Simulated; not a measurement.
**Li wire along [111], 4 atoms a period: bands by functional and under strain**

Wanted: the relaxed geometry and the bands of the Li wire along [111], 4 atoms a period.

Calculated with an electronic-structure code; DFT PBE, plane waves, PAW; relaxation of a wire's period, in the first sound run; inputs show where later runs differ.

Most raw output is cut from this account.

## 1. The structure

The cell holds 4 atoms: 4 Li. Cell: a = 11.665 Å, b = 9.609 Å, c = 2.979 Å, α = 90.0°, β = 90.0°, γ = 90.0°. Vacuum lies along a and b. The structure's axis is c.

## 2. Relaxing the period

Band widths follow the bond lengths, so the wire is relaxed first. The atoms and the third cell vector are free; the box across stays fixed as vacuum. A Fermi-Dirac smearing is set since the result may be a metal. The pressure printed is a third of the stress's trace over the whole box, vacuum included; only the stress along the axis is relaxed.

Contents of input.yaml:

```yaml
crystal:
  lattice:
    - [11.665, 0.0, 0.0]
    - [0.0, 9.609, 0.0]
    - [0.0, 0.0, 2.979127389]
  atoms:
    - { symbol: Li, position: [0.29147021, 0.4999869, 0.0] }
    - { symbol: Li, position: [0.708520759, 0.4999869, 0.0] }
    - { symbol: Li, position: [0.499995485, 0.353834946, 0.333333333] }
    - { symbol: Li, position: [0.499995485, 0.646138853, 0.666666667] }
kpoints:
  mp_grid: { grid: [1, 1, 27] }
scf:
  occupations: { method: fermi_dirac, width: 0.05 }
hamiltonian:
  xc: pbe
relax:
  cell: { fix: [a, b, alpha, beta, gamma] }
  max_steps: 60
```

The run is started by

```sh
$ dft run input.yaml --threads 8 --pin off --max-ram 16384MiB --backend cpu --events-out ev --progress --plain --runs-dir out
```

Wall time 1.6 s (8 threads of AMD EPYC 9R45, shared host); peak memory 0.7 GiB.

The steps of the relaxation:

| step | energy less that of the first step (eV) | largest force component (eV/Å) | pressure (GPa) | volume (Å³) |
| --- | --- | --- | --- | --- |
| 1 | 0.0000 | 0.2352 | -0.11 | 333.93 |
| 2 | -0.0601 | 0.0454 | 0.09 | 337.02 |
| 3 | -0.0813 | 0.0539 | 0.15 | 339.75 |
| 4 | -0.1076 | 0.0321 | 0.15 | 344.57 |
| 5 | -0.1149 | 0.0025 | 0.08 | 351.34 |
| 6* | -0.1149 | 0.0025 | 0.08 | 351.34 |

Relaxation steps marked * repeat the geometry before them on a plane-wave basis chosen anew for their cell, so energy and pressure can jump there.

The run keeps the 4 symmetry operations that it works with, so distortions that break them were not tested.

```csv
cell as run,before,after,change
c (Å),2.979,3.134,+5.2 %
```

The atoms that moved most (Å, along periodic axes as changes of fractional coordinates times the final cell, across vacuum about the mean position):

```
atom      dx      dy      dz  length
 Li3   0.000   0.030   0.520   0.521
 Li4   0.000  -0.030  -0.520   0.521
 Li1   0.314   0.000   0.000   0.314
 Li2  -0.314   0.000   0.000   0.314
```

The relaxed structure:

```xyz
4
Lattice="11.6650 0.0000 0.0000 0.0000 9.6090 0.0000 0.0000 0.0000 3.1344" Properties=species:S:1:pos:R:3
Li    3.7139    4.8044    0.0000
Li    7.9511    4.8044    0.0000
Li    5.8325    3.4296    1.5645
Li    5.8325    6.1792    1.5699
```

Numbers from this step:

```yaml
energy_at_zero_smearing: -816.7563 eV
cell_length_along_the_wire: 3.134 Å
```

The cell's length comes to 3.134 Å with spin left out.

## 3. The perfect wire

This step: DFT PBE, plane waves, PAW; channels and complex bands of a perfect wire.

At the relaxed period the Bloch states of the perfect wire are found at each energy: those that move forward count the open channels, and those that decay describe how a disturbance dies away inside the wire itself. An energy step of 0.035 eV is under the 0.039 eV that the program asks for its thermal average at 300 K.

Contents of input.yaml:

```yaml
crystal:
  lattice:
    - [11.665, 0.0, 0.0]
    - [0.0, 9.609, 0.0]
    - [0.0, 0.0, 3.1344411549]
  atoms:
    - { symbol: Li, position: [0.318375626, 0.4999869, 0.0] }
    - { symbol: Li, position: [0.681624374, 0.4999869, 0.0] }
    - { symbol: Li, position: [0.5, 0.356914471, 0.49913115] }
    - { symbol: Li, position: [0.5, 0.643059329, 0.50086885] }
kpoints:
  mp_grid: { grid: [1, 1, 26] }
  band_path: { path: ["Γ", Z], npoints: 50 }
scf:
  occupations: { method: fermi_dirac, width: 0.05 }
hamiltonian:
  xc: pbe
output:
  transmission:
    e_range: [-2, 2]
    de: 0.035
    kmesh: [1, 1]
    reduced_basis: true
    leads: [[0, 0]]
  dos: { e_range: [-5, 4] }
  write_potential: true
  write_density: true
  volumetric_format: npy
  elf: true
```

The job ended after 11 s (8 threads; peak memory 1.3 GiB).

Numbers from this step:

| Quantity | Value |
| --- | --- |
| energy at zero smearing | -816.7558 eV |
| channels at the energy nearest the Fermi level, one spin | 2 |
| conductance of the lead as this run defines it | 2.154 G₀ |
| band gap | 0 eV |

Open channels of the lead, one spin against energy, zero at the Fermi level:

energy (eV), open channels of the lead, one spin and a bar from the least value:
```
   -2.000       1.00 
   -1.790       1.00 
   -1.615       1.00 
   -1.405       1.00 
   -1.195       1.00 
   -0.985       2.00 ########
   -0.810       2.00 ########
   -0.600       2.00 ########
   -0.390       3.00 ###############
   -0.215       3.00 ###############
   -0.005       2.00 ########
    0.205       2.00 ########
    0.415       4.00 ######################
    0.590       4.00 ######################
    0.800       5.00 ##############################
    1.010       5.00 ##############################
    1.185       5.00 ##############################
    1.395       3.00 ###############
    1.605       3.00 ###############
    1.815       2.00 ########
```

The slowest values at each energy, most degenerate partners merged, listed up to 1.5 1/Å. Im kz of the slowest decaying states against energy, zero at the Fermi level:

```csv
energy (eV),decay 1 (Å⁻¹),decay 2 (Å⁻¹),decay 3 (Å⁻¹),decay 4 (Å⁻¹)
-2.000,0.555,0.704,0.785,0.850
-1.790,0.488,0.657,0.747,0.817
-1.615,0.423,0.615,0.715,0.788
-1.405,0.327,0.560,0.674,0.752
-1.195,0.185,0.498,0.629,0.714
-0.985,0.427,0.582,0.674,0.741
-0.810,0.357,0.539,0.638,0.707
-0.600,0.245,0.482,0.593,0.664
-0.390,0.417,0.544,0.618,0.775
-0.215,0.354,0.500,0.577,0.745
-0.005,0.0190,0.256,0.440,0.522
0.205,0.0141,0.0769,0.372,0.461
0.415,0.287,0.391,0.622,0.822
0.590,0.189,0.319,0.583,0.792
0.800,0.200,0.533,0.755,0.775
1.010,0.134,0.477,0.716,0.737
1.185,0.173,0.426,0.681,0.704
1.395,0.0210,0.202,0.353,0.638
1.605,0.0959,0.220,0.262,0.590
1.815,0.0346,0.111,0.121,0.230
```

The electronic bands at the labelled points (eV, zero at the Fermi level):

```csv
point,band 5,band 6,band 7,band 8,band 9,band 10
Γ,-2.62,-1.10,-0.41,0.23,0.72,0.94
halfway,-1.93,-0.41,0.34,1.04,1.67,1.72
Z,-0.04,0.23,0.81,1.80,3.49,3.82
```

Valence density in the ca plane at fractional y = 0.500, with atoms of Li within 0.2 Å of it. It is the smooth field of the valence electrons, not physical close to the nuclei.

Values in e/Å³, 24 rows by 16 columns, each cell a mean:
```
0.0 0.0 0.0 0.0 0.0 0.0 0.0 0.0 0.0 0.0 0.0 0.0 0.0 0.0 0.0 0.0
0.0 0.0 0.0 0.0 0.0 0.0 0.0 0.0 0.0 0.0 0.0 0.0 0.0 0.0 0.0 0.0
0.0 0.0 0.0 0.0 0.0 0.0 0.0 0.0 0.0 0.0 0.0 0.0 0.0 0.0 0.0 0.0
0.0 0.0 0.0 0.0 0.0 0.0 0.0 0.0 0.0 0.0 0.0 0.0 0.0 0.0 0.0 0.0
0.0 0.0 0.0 0.0 0.0 0.0 0.0 0.0 0.0 0.0 0.0 0.0 0.0 0.0 0.0 0.0
0.0 0.0 0.0 0.0 0.0 0.0 0.0 0.0 0.0 0.0 0.0 0.0 0.0 0.0 0.0 0.0
2.1 1.5 0.5 0.1 0.0 0.0 0.0 0.0 0.0 0.0 0.0 0.0 0.0 0.1 0.5 1.5
7.4 5.4 1.9 0.3 0.1 0.1 0.1 0.1 0.1 0.1 0.1 0.1 0.1 0.3 1.9 5.4
1.5 1.1 0.4 0.1 0.1 0.1 0.1 0.1 0.1 0.1 0.1 0.1 0.1 0.1 0.4 1.1
0.1 0.1 0.1 0.1 0.1 0.1 0.1 0.1 0.1 0.1 0.1 0.1 0.1 0.1 0.1 0.1
0.1 0.1 0.1 0.1 0.1 0.1 0.1 0.1 0.1 0.1 0.1 0.1 0.1 0.1 0.1 0.1
0.1 0.1 0.1 0.1 0.1 0.1 0.1 0.1 0.1 0.1 0.1 0.1 0.1 0.1 0.1 0.1
0.1 0.1 0.1 0.1 0.1 0.1 0.1 0.1 0.1 0.1 0.1 0.1 0.1 0.1 0.1 0.1
0.1 0.1 0.1 0.1 0.1 0.1 0.1 0.1 0.1 0.1 0.1 0.1 0.1 0.1 0.1 0.1
0.1 0.1 0.1 0.1 0.1 0.1 0.1 0.1 0.1 0.1 0.1 0.1 0.1 0.1 0.1 0.1
4.1 2.9 1.0 0.2 0.1 0.1 0.1 0.1 0.1 0.1 0.1 0.1 0.1 0.2 1.0 2.9
6.3 4.6 1.6 0.2 0.1 0.0 0.1 0.1 0.1 0.1 0.1 0.0 0.1 0.2 1.6 4.6
0.5 0.3 0.1 0.0 0.0 0.0 0.0 0.0 0.0 0.0 0.0 0.0 0.0 0.0 0.1 0.3
0.0 0.0 0.0 0.0 0.0 0.0 0.0 0.0 0.0 0.0 0.0 0.0 0.0 0.0 0.0 0.0
0.0 0.0 0.0 0.0 0.0 0.0 0.0 0.0 0.0 0.0 0.0 0.0 0.0 0.0 0.0 0.0
0.0 0.0 0.0 0.0 0.0 0.0 0.0 0.0 0.0 0.0 0.0 0.0 0.0 0.0 0.0 0.0
0.0 0.0 0.0 0.0 0.0 0.0 0.0 0.0 0.0 0.0 0.0 0.0 0.0 0.0 0.0 0.0
0.0 0.0 0.0 0.0 0.0 0.0 0.0 0.0 0.0 0.0 0.0 0.0 0.0 0.0 0.0 0.0
0.0 0.0 0.0 0.0 0.0 0.0 0.0 0.0 0.0 0.0 0.0 0.0 0.0 0.0 0.0 0.0
```
Columns run along c (3.1 Å), rows up along a (11.7 Å). Atoms in or near the plane, at fractional coordinates: Li at (0.00, 0.32), Li at (0.00, 0.68).

ELF in the ca plane at fractional y = 0.500, with atoms of Li within 0.2 Å of it. It is the smooth field of the valence electrons, not physical close to the nuclei.

Ten even steps from '0' (0.00 × 1e-1) to '9' (9.96 × 1e-1), each cell a mean:
```
0000000000000000
0000000000000000
0001112222211100
1112344555443211
0012467787764210
0000158898851000
7730016999610037
9981016999610189
4310147898741013
2234677888776432
6666666555666666
6666544333445666
7666654434456666
5566677666776665
0012468888864210
8740027999720047
9971016999610179
3200037999730002
0001368888863100
1112456777654211
1111233444332111
0000001111100000
0000000000000000
0000000000000000
```
Columns run along c (3.1 Å), rows up along a (11.7 Å). Atoms in or near the plane, at fractional coordinates: Li at (0.00, 0.32), Li at (0.00, 0.68).

Electrostatic potential energy in the ca plane at fractional y = 0.500, with atoms of Li within 0.2 Å of it. With pseudopotentials it is smooth inside the atoms' cores, unlike the true potential.

Values in eV, 24 rows by 16 columns, each cell a mean:
```
  1   1   1   1   1   1   1   1   1   1   1   1   1   1   1   1
  1   1   1   1   1   1   1   1   1   1   1   1   1   1   1   1
  0   0   0   0   0   0   1   1   1   1   1   0   0   0   0   0
  0   0   0   0   0   0   0   0   0   0   0   0   0   0   0   0
 -2  -2  -1  -1  -1   0   0   0   0   0   0   0  -1  -1  -1  -2
 -6  -6  -5  -4  -3  -2  -1   0   0   0  -1  -2  -3  -4  -5  -6
-24 -23 -18 -10  -5  -3  -2  -1  -1  -1  -2  -3  -5 -10 -18 -23
-28 -28 -27 -17  -7  -4  -2  -1   0  -1  -2  -4  -7 -17 -27 -28
-21 -19 -15  -8  -4  -2  -1   0   0   0  -1  -2  -4  -8 -15 -19
 -3  -3  -2  -2  -1   0   0   0   0   0   0   0  -1  -2  -2  -3
  0   0   0   0   0   0   0   0  -1   0   0   0   0   0   0   0
  1   1   1   1   0   0  -1  -1  -2  -1  -1   0   0   1   1   1
  1   1   1   1   0   0  -1  -1  -1  -1  -1   0   0   1   1   1
  0   0   0   0   0   0   0   0   0   0   0   0   0   0   0   0
 -8  -7  -5  -3  -2  -1   0   0   0   0   0  -1  -2  -3  -5  -7
-27 -26 -22 -13  -5  -3  -1   0   0   0  -1  -3  -5 -13 -22 -26
-28 -28 -26 -16  -7  -4  -2  -1  -1  -1  -2  -4  -7 -16 -26 -28
-16 -15 -11  -6  -4  -3  -1  -1  -1  -1  -1  -3  -4  -6 -11 -15
 -4  -3  -3  -2  -2  -1  -1   0   0   0  -1  -1  -2  -2  -3  -3
 -1  -1  -1  -1   0   0   0   0   0   0   0   0   0  -1  -1  -1
  0   0   0   0   0   0   0   0   0   0   0   0   0   0   0   0
  0   0   0   0   1   1   1   1   1   1   1   1   1   0   0   0
  1   1   1   1   1   1   1   1   1   1   1   1   1   1   1   1
  1   1   1   1   1   1   1   1   1   1   1   1   1   1   1   1
```
Columns run along c (3.1 Å; values clipped at the 3rd and 97th percentile), rows up along a (11.7 Å). Atoms in or near the plane, at fractional coordinates: Li at (0.00, 0.32), Li at (0.00, 0.68).

By hand: the program gives 1.4891 × 10^14 S/m² over the cell's cross-section of 112.09 Å² = 1.121 × 10^-18 m², so one cell conducts 1.669 × 10^-4 S. Divided by G0 = 2e²/h = 7.748 × 10^-5 S this is 2.15 G0, a resistance of 5.99 kΩ.

At the computed energy nearest the Fermi level there are 2 channels a spin, and the thermal average gives 2.15 G₀.

## 4. Levels at the same atoms, level LDA, cutoff 420 eV

This step: DFT LDA, plane waves, PAW; bands of a perfect wire at the PBE geometry.

The atoms stay at the PBE geometry and the functional changes. At fixed atoms LDA and the gradient-corrected functionals usually give like bands; this run checks that. Against the first PBE run of this kind, the mesh along the wire has 20 points against 26.

input.yaml, the sections that differ from step 3:

```yaml
kpoints:
  mp_grid: { grid: [1, 1, 20] }
  band_path: { path: ["Γ", Z], npoints: 50 }
hamiltonian:
  xc: lda
# crystal, scf: as in step 3
# output: removed
```

The job ended after 0.54 s (8 threads; peak memory 0.67 GiB).

Numbers from this step:

```yaml
energy_at_zero_smearing: -804.3883 eV
```

Electronic bands along the path, in eV, zero at the Fermi level:

| point | band 5 | band 6 | band 7 | band 8 | band 9 | band 10 |
| --- | --- | --- | --- | --- | --- | --- |
| Γ | -2.60 | -1.09 | -0.41 | 0.19 | 0.70 | 0.89 |
| halfway | -1.91 | -0.41 | 0.34 | 1.01 | 1.64 | 1.67 |
| Z | -0.06 | 0.21 | 0.78 | 1.77 | 3.48 | 3.77 |

Bands cross the Fermi level, as under PBE at the relaxed period.

## 5. Levels at the same atoms, level PBEsol, cutoff 420 eV

This step: DFT PBEsol, plane waves, PAW; bands of a perfect wire at the PBE geometry.

input.yaml, as its differences from that of step 4:

```diff
@@ -16,2 +16,2 @@
 hamiltonian:
-  xc: lda
+  xc: pbesol
```

Run time: 0.54 s. Hardware: 8 threads; peak memory 0.69 GiB; 3.2 s of CPU time.

The electronic bands at the labelled points (eV, zero at the Fermi level):

| point | band 5 | band 6 | band 7 | band 8 | band 9 | band 10 |
| --- | --- | --- | --- | --- | --- | --- |
| Γ | -2.63 | -1.10 | -0.42 | 0.21 | 0.71 | 0.93 |
| halfway | -1.93 | -0.41 | 0.34 | 1.03 | 1.65 | 1.71 |
| Z | -0.05 | 0.22 | 0.81 | 1.80 | 3.49 | 3.82 |

Bands cross the Fermi level, as under PBE at the relaxed period.

## 6. Another level of theory, level r2SCAN, cutoff 500 eV

This step: DFT r2SCAN, plane waves, PAW; bands of a perfect wire at the PBE geometry.

The atoms stay at the PBE geometry and the functional changes. r2SCAN also reads the kinetic-energy density; it often gives larger moments and wider gaps than PBE, at a higher cost. Against the first PBE run of this kind, the cutoff is 500 eV against 420 and the mesh along the wire has 20 points against 26.

input.yaml, as its differences from that of step 5:

```diff
@@ -16,2 +16,2 @@
 hamiltonian:
-  xc: pbesol
+  xc: r2scan
```

The job ended after 1.2 s (8 threads; peak memory 0.89 GiB).

The electronic bands at the labelled points (eV, zero at the Fermi level):

```
  point  band 5  band 6  band 7  band 8  band 9  band 10
      Γ   -2.89   -1.22   -0.48    0.29    0.75     1.10
halfway   -2.12   -0.45    0.36    1.19    1.79     1.95
      Z   -0.05    0.26    0.91    1.99    3.87     4.32
```

Bands cross the Fermi level, as under PBE at the relaxed period.

## 7. Another level of theory, level HSE06, cutoff 420 eV

This step: DFT HSE06, plane waves, PAW; levels of a perfect wire at the PBE geometry.

The atoms stay at the PBE geometry and the functional changes. HSE06 mixes in a quarter of short-range exact exchange, which removes part of the self-interaction that closes gaps; it is dear, so the mesh is thinner and no path is run. Against the first PBE run of this kind, the mesh along the wire has 10 points against 26.

input.yaml, as its differences from that of step 6:

```diff
@@ -11,4 +11,3 @@
 kpoints:
-  mp_grid: { grid: [1, 1, 20] }
-  band_path: { path: ["Γ", Z], npoints: 50 }
+  mp_grid: { grid: [1, 1, 10] }
 scf:
@@ -16,2 +15,2 @@
 hamiltonian:
-  xc: r2scan
+  xc: hse06
```

Wall time 4.7 s (8 threads); peak memory 0.96 GiB.

## 8. Strain along the wire, period over the relaxed period 0.97, k-mesh 1×1×20

This step: DFT PBE, plane waves, PAW; relaxation at a fixed period.

The period is set to 0.97 times the relaxed one and the atoms relax within it: strain changes bond lengths and angles, which shifts the bands against each other. Against the first PBE run of this kind, the mesh along the wire has 20 points against 26.

The cell differs from the one that the last finished run ended in (c 3.134 → 3.040 Å).

input.yaml, as its differences from that of step 7:

```diff
@@ -4,3 +4,3 @@
     - [0.0, 9.609, 0.0]
-    - [0.0, 0.0, 3.1344411549]
+    - [0.0, 0.0, 3.0404079203]
   atoms:
@@ -11,3 +11,4 @@
 kpoints:
-  mp_grid: { grid: [1, 1, 10] }
+  mp_grid: { grid: [1, 1, 20] }
+  band_path: { path: ["Γ", Z], npoints: 50 }
 scf:
@@ -15,2 +16,7 @@
 hamiltonian:
-  xc: hse06
+  xc: pbe
+relax:
+  max_steps: 40
+  f_tol: 0.02
+output:
+  stress: true
```

It took 0.83 s on 8 threads; peak memory 0.67 GiB; 5 s of CPU time.

[end of part 1 of 2]

[Logs are printed without paths, hosts, clocks, repeated set-up lines and the standing remarks that a program may print on its own settings, such as how far it seeks lower states.]

[Hosts, paths, dates, database ids (printed as entryN), source tags and the programs' standing remarks are cut or masked in the printed files.]
